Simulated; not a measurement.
Records of electronic-structure calculations.

**Simulated STM of Fe monolayer on Ag(111), started ferromagnetic**

The cell holds 10 atoms: 8 Ag and 2 Fe. Cell: a = 5.784 Å, b = 2.892 Å, c = 26.318 Å, α = 90.0°, β = 90.0°, γ = 60.0°. Vacuum lies along c.

- method: plane-wave DFT, PBE, built-in PAW; Tersoff-Hamann images (and 1 further level or step)
- program: unnamed code
- settings of one run: cutoff 420 eV, 12×24×1 k-mesh, Fermi-Dirac occupations, smearing width 0.05 eV, collinear spin, surface Fe monolayer on Ag(111), started ferromagnetic, biases (-0.1, -0.5, -1, 0.1, 0.5, 1) V, heights (3, 4.5) Å, starting moments 0 0 0 0 0 0 0 0 3 3 μB
- cost: 4 runs, 37 min in all on 4 threads of AMD EPYC 7R43, shared host (the runs of this entry)
- notes: The run is spin-polarised, with a total moment of 6.04 μB a cell (absolute 6.61). The program’s warnings: published levels not confirmed and xc potential rough in thin density. Windows of 0.1 eV or less hold few states of the mesh, so their images are sensitive to sampling. The in-plane cell was held at the value typed in, not relaxed. Spin-orbit coupling is left out, which matters for the bands of elements this heavy.
- work function: 4.36 eV
- filled states, sample bias -0.1 V, setpoint the mean density at 3 Å: corrugation 0.030 Å, highest over Ag
- filled states, sample bias -0.1 V, setpoint the mean density at 4.5 Å: corrugation 0.0088 Å, too flat to name a site
- filled states, sample bias -0.5 V, setpoint the mean density at 3 Å: corrugation 0.079 Å, highest over Ag
- filled states, sample bias -0.5 V, setpoint the mean density at 4.5 Å: corrugation 0.021 Å, highest over Ag
- filled states, sample bias -1 V, setpoint the mean density at 3 Å: corrugation 0.068 Å, highest over Ag
- filled states, sample bias -1 V, setpoint the mean density at 4.5 Å: corrugation 0.017 Å, highest over Ag
- empty states, sample bias +0.1 V, setpoint the mean density at 3 Å: corrugation 0.0060 Å, too flat to name a site
- empty states, sample bias +0.1 V, setpoint the mean density at 4.5 Å: corrugation 0.0029 Å, too flat to name a site
- empty states, sample bias +0.5 V, setpoint the mean density at 3 Å: corrugation 0.031 Å, highest over Fe
- empty states, sample bias +0.5 V, setpoint the mean density at 4.5 Å: corrugation 0.0014 Å, too flat to name a site
- empty states, sample bias +1 V, setpoint the mean density at 3 Å: corrugation 0.053 Å, highest over Fe
- empty states, sample bias +1 V, setpoint the mean density at 4.5 Å: corrugation 0.0058 Å, too flat to name a site

The bright spots lie over Ag in the filled states and over Fe in the empty states, with corrugations from 0.0014 to 0.079 Å. Between 3 and 5 Å the density falls as exp(−2κz) with κ from 1.03 to 1.17 Å⁻¹, so the current drops by a factor of 7.9 to 10 per ångström.

[Hosts, paths, dates, database ids (printed as entryN), source tags and the programs' standing remarks are cut or masked in the printed files.]
